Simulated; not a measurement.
# 2H-WSTe monolayer in a perpendicular field, part 3 of 3

Wanted: the out-of-plane response of the 2H-WSTe monolayer. A positive field points along +c.

Plane-wave DFT, PBE-D3(BJ), built-in PAW.

So far. Step 7 (Atoms held, field 0.25 V/Å): The dipole is 6.2e-5 e·Å, 0.0761 e·Å from its value without field, and the gap 1.279 eV. Step 8 (Single point, field -0.25 V/Å): The dipole is -0.152 e·Å, -0.0759 e·Å from its value without field, and the gap 1.367 eV.

### Step 9. Response, atoms held

This step: plane-wave DFT, PBE-D3(BJ), built-in PAW; response to a field along the normal, atoms held.

The dipoles give the slope, and the difference of two potentials shows where the field is screened.

Numbers from this step:

| Quantity | Value |
| --- | --- |
| equivalent conductor thickness p/(ε₀AE) | 5.727 Å |
| distance between the outer atoms | 3.406 Å |

The dipole of the cell by applied field:

| applied field (V/Å) | dipole of the cell (e·Å) |
| --- | --- |
| -0.250 | -0.152 |
| -0.030 | -0.0851 |
| 0.000 | -0.0760 |
| 0.030 | -0.0669 |
| 0.150 | -0.0304 |
| 0.250 | 6.2e-5 |

Local field over the applied field, running mean. From the potentials at -0.03 and 0.03 V/Å; running mean over 2.5 Å. The local field over applied field by z:

z (Å), local field over applied field and a bar:
```
      4.5      0.997 ##############################
      5.0      0.991 ##############################
      5.5      0.975 #############################
      6.0      0.936 ############################
      6.5      0.851 #########################
      7.0      0.709 #####################
      7.5      0.538 ################
      8.0      0.364 ##########
      8.5      0.204 #####
      9.0      0.092 ##
      9.5      0.049 
     10.0      0.037 
     10.5      0.034 
     11.0      0.043 
     11.5      0.066 #
     12.0      0.107 ##
     12.5      0.206 #####
     13.0      0.360 ##########
     13.5      0.535 ################
     14.0      0.705 #####################
     14.5      0.849 #########################
     15.0      0.937 ############################
     15.5      0.976 #############################
     16.0      0.992 ##############################
     16.5      0.997 ##############################
     17.0      0.999 ##############################
```

Electrons, planar mean, per unit field. Table of induced electron density by z:

| z (Å) | induced electron density (e/Å³ per V/Å) |
| --- | --- |
| 4.5 | 1.4e-5 |
| 5.0 | 4.1e-5 |
| 5.5 | 1.2e-4 |
| 6.0 | 3.2e-4 |
| 6.5 | 8.1e-4 |
| 7.0 | 0.00184 |
| 7.5 | 0.00325 |
| 8.0 | 0.00298 |
| 8.5 | 7.6e-4 |
| 9.0 | 6.9e-4 |
| 9.5 | 4.3e-4 |
| 10.0 | -6.7e-4 |
| 10.5 | -4.2e-4 |
| 11.0 | 5.0e-4 |
| 11.5 | 2.0e-4 |
| 12.0 | -6.8e-4 |
| 12.5 | -8.5e-4 |
| 13.0 | -0.00262 |
| 13.5 | -0.00343 |
| 14.0 | -0.00194 |
| 14.5 | -8.1e-4 |
| 15.0 | -3.0e-4 |
| 15.5 | -1.1e-4 |
| 16.0 | -3.7e-5 |
| 16.5 | -1.2e-5 |
| 17.0 | -4.1e-6 |

The smaller of the gaps on the path and on the k-mesh, counted as 0 under 0.03 eV. Table of gap by applied field:

| applied field (V/Å) | gap (eV) |
| --- | --- |
| -0.250 | 1.37 |
| -0.030 | 1.33 |
| 0.000 | 1.32 |
| 0.030 | 1.32 |
| 0.150 | 1.30 |
| 0.250 | 1.28 |

By hand: between -0.03 and 0.03 V/Å the dipole changes by 0.01823 e·Å, a slope of 0.3039 e·Å²/V. A perfect conductor of thickness t has p = ε₀AEt, so t = 180.95 × 0.3039 / 9.601 = 5.73 Å (e/ε₀ = 180.95 V·Å, A in Å²).

The induced dipole is that of a conductor 5.73 Å thick.

### Step 10. Varying the input

This step: plane-wave DFT, PBE-D3(BJ), built-in PAW.

An input spoilt on purpose, to show how the run answers: it repeats the earlier run at 0.03 V/Å with basis.ENCUT to 400, and scf.max_iter set to 50.

input.yaml

```yaml
crystal:
  lattice:
    - [3.3296476472, 0.0, 0.0]
    - [-1.6648238236, 2.8835594481, 0.0]
    - [0.0, 0.0, 21.4064315113]
  atoms:
    - { symbol: Te, position: [0.3333333333, 0.6666666667, 0.4204343912] }
    - { symbol: W, position: [0.0, 0.0, 0.5100651197] }
    - { symbol: S, position: [0.3333333333, 0.6666666667, 0.5795656088] }
kpoints:
  mp_grid: { grid: [18, 18, 1] }
  band_path:
    path: [[0, 0, 0], [0.5, 0, 0], [0.33333333, 0.33333333, 0], [0, 0, 0]]
    npoints: 16
hamiltonian:
  xc: pbe
  dispersion: d3bj
scf:
  occupations: { method: fermi_dirac, width: 0.02585 }
  convergence: { dr2_threshold: 1.0e-10 }
  max_iter: 50
efield:
  axis: 3
  dipole_correction: true
  ramp_position: 0.97
  ramp_width: 0.06
  amplitude: 0.03
output:
  write_potential: true
  write_density: true
  volumetric_format: npy
basis:
  ENCUT: 400
```

Started as:

```sh
> dft run input.yaml --threads 2 --pin off --max-ram 3072MiB --backend cpu --events-out ev --progress --plain --runs-dir out
```

Numbers of over 12 decimals in the logs are rounded to 6 here.

The program printed:

```text
Error: YAML parse error: error: line 33 column 3: unknown field `ENCUT`, expected one of ecutwfc, ecutrho_ratio, smooth_cutoff_half_width, xc_grid, low_memory, fft_grid_basis, precision, gaussian, splines
  --> <input>:33:3
   |
31 |   volumetric_format: npy
32 | basis:
33 |   ENCUT: 400
   |   ^ unknown field `ENCUT`, expected one of ecutwfc, ecutrho_ratio, smooth_cutoff_half_width, xc_grid, low_memory, fft_grid_basis, precision, gaussian, splines
```

Wall time 0.02 s (2 threads of Arm Neoverse V1, shared host); peak memory 0.022 GiB.

The program refused the input before any cycle.

The program's message: “Error: YAML parse error: error: line 33 column 3: unknown field `ENCUT`, expected one of ecutwfc, ecutrho_ratio, smooth_cutoff_half_width, xc_grid, low_memory, fft_grid_basis, precision, gaussian, spl …”

The fault put into the input: a keyword of another program.

### Step 11. The same run with other settings: efield.amplitude = 0.1

Another changed input: it repeats the earlier run at 0.03 V/Å with efield.amplitude from 0.03 to 0.1.

input.yaml: that of step 10 with these lines changed.

```diff
@@ -20,3 +20,2 @@
   convergence: { dr2_threshold: 1.0e-10 }
-  max_iter: 50
 efield:
@@ -26,3 +25,3 @@
   ramp_width: 0.06
-  amplitude: 0.03
+  amplitude: 0.1
 output:
@@ -31,3 +30 @@
   volumetric_format: npy
-basis:
-  ENCUT: 400
```

The program printed:

```text
[...]
Crystal: 3 atoms, lattice volume = 205.528 Å³
Basis set: ecut = 420 eV, 4055 PW (Γ)
Bands: 22, of which v1, the nominal top of the filled ones, is band 18 counted from 1 (17 counted from 0)
Symmetry: 6 space group operations
[...]
k-points: 37 of 324 (time reversal used)
[...]
SCF iter   1: F=—  HF=-18269.502862 eV  |F-HF|=—  |Δ(HF+E_count)|=         —  Δρ=2.05e-2  dr2=3.12e0  ethr=3.10e-3  p=0.031 e·Å  D=2.76e-2 V/Å  ΔV_dip=-0.59 eV  dr2_dipole=5.11e-1  V_vac-E_F(+/−)=6.39/5.04 eV  ⟨swp⟩=10.4  Hψ=5064  notcnv=0
[...]
SCF iter  16: F=-18268.995735 eV  HF=-18268.995735 eV  |F-HF|=5.09e-11  |Δ(HF+E_count)|=  3.64e-11  Δρ=7.99e-8  dr2=1.02e-11  ethr=1.00e-12  p=-0.046 e·Å  D=-4.01e-2 V/Å  ΔV_dip=0.86 eV  dr2_dipole=5.54e-13  V_vac-E_F(+/−)=5.76/2.96 eV  ⟨swp⟩=3.0  Hψ=2959  notcnv=0
SCF 1 converged in 16 iterations: F = -18268.995735 eV  dr2 = 1.02e-11
[...]
SCF converged after 16 iterations
Free energy (F): -18268.995735 eV
[...]
Internal energy: -18268.995735 eV  (E = F + TS)
E sigma→0 (E₀):  -18268.995735 eV
Fermi energy:    0.983579 eV
Dipole field:    D = -0.040151 V/Å  (p = -0.045604 e·Å, saw-weighted, corrected)
Work function:   not extracted (applied field tilts the vacuum); planar V_es + V_field profile in the machine report
[...]
--- Band table (eV; the first three rows and the last of 37) ---
  k-point 0: bands = [... 14 lower, -2.4588, -0.5236, -0.5236, 0.3311, 3.0876, 3.0876, 3.7329, 4.1156]
  k-point 1: bands = [... 14 lower, -2.3235, -0.6228, -0.5718, 0.3209, 3.0230, 3.1273, 3.6717, 3.9363]
  k-point 2: bands = [... 14 lower, -2.2743, -0.8910, -0.6836, 0.2495, 2.8710, 3.1618, 3.1718, 3.9631]
  k-point 36: bands = [... 14 lower, -3.3237, -3.1513, -1.8868, 0.0619, 1.7347, 2.7721, 3.7125, 5.0249]
```

The job ended after 17 s (2 threads; peak memory 0.5 GiB; 34 s of CPU time).

This step gave:

```
gap on the k-mesh                  : 1.329 eV
dipole along the normal            : -0.04560 e·Å
gap along the path                 : 1.306 eV
smallest direct gap along the path : 1.673 eV
gap, the smaller of path and mesh  : 1.306 eV
```

The electronic bands at the labelled points (eV, zero at the Fermi level of the run, which the smearing sets inside the gap):

| point | band 15 | band 16 | band 17 | band 18 | band 19 | band 20 | band 21 | band 22 |
| --- | --- | --- | --- | --- | --- | --- | --- | --- |
| Γ | -3.44 | -1.51 | -1.51 | -0.65 | 2.10 | 2.10 | 2.75 | 3.13 |
| halfway | -3.45 | -2.66 | -1.74 | -1.38 | 0.92 | 1.77 | 2.35 | 3.27 |
| M | -3.85 | -2.88 | -1.59 | -1.32 | 1.47 | 1.62 | 2.58 | 3.58 |
| halfway | -4.09 | -3.32 | -2.81 | -1.04 | 1.18 | 1.96 | 2.57 | 3.02 |
| K | -4.31 | -4.13 | -2.87 | -0.92 | 0.75 | 1.79 | 2.73 | 4.04 |
| halfway | -3.90 | -2.61 | -2.36 | -1.13 | 0.70 | 1.58 | 2.14 | 3.32 |
| Γ | -3.44 | -1.51 | -1.51 | -0.65 | 2.10 | 2.10 | 2.75 | 3.13 |

| quantity | this run | earlier run | difference |
| --- | --- | --- | --- |
| dipole along the normal (e·Å) | -0.04560 | -0.06689 | 0.021 |
| gap along the path (eV) | 1.306 | 1.318 | -0.012 |
| smallest direct gap along the path (eV) | 1.673 | 1.671 | 0.0014 |
| gap on the k-mesh (eV) | 1.329 | 1.342 | -0.012 |

The applied field differs, and the slope found earlier predicts a dipole of -0.0456 e·Å; this run gives -0.0456 e·Å, in line with it.

Besides the dipole, what moves beyond 0.01 in its unit (for the dipole 0.5 % and 5e-5 e·Å): gap on the k-mesh (-0.0124 eV) and gap along the path (-0.0123 eV).

### Step 12. What came out

```yaml
gap_without_field: 1.32 eV
ionisation_energy_upper_face: 5.76 eV
electron_affinity_upper_face: 4.43 eV
step_between_the_vacuum_levels: 1.43 eV
equivalent_conductor_thickness_atoms_held: 5.73 Å
```

In words: The induced dipole equals that of a perfect conductor 5.73 Å thick, while the outer atoms lie 3.41 Å apart; an out-of-plane ε follows only once a thickness t is chosen, by 1 − 1/ε = 5.73 Å / t. The two faces differ: the vacuum level above lies 1.43 eV higher than the one below. The gap goes from 1.32 eV to 1.37 eV at -0.25 V/Å. Semilocal functionals give gaps that are too small, and excitons are not included. Spin-orbit coupling is left out, which matters for the bands of elements this heavy.

[Logs are printed without paths, hosts, clocks, repeated set-up lines and the standing remarks that a program may print on its own settings, such as how far it seeks lower states.]

[Hosts, paths, dates, database ids (printed as entryN), source tags and the programs' standing remarks are cut or masked in the printed files.]

[Maps of the electrostatic potential energy from the program leave out the sawtooth potential of an applied field or a dipole correction, so their vacuum need not be flat; planar profiles and work functions include it.]
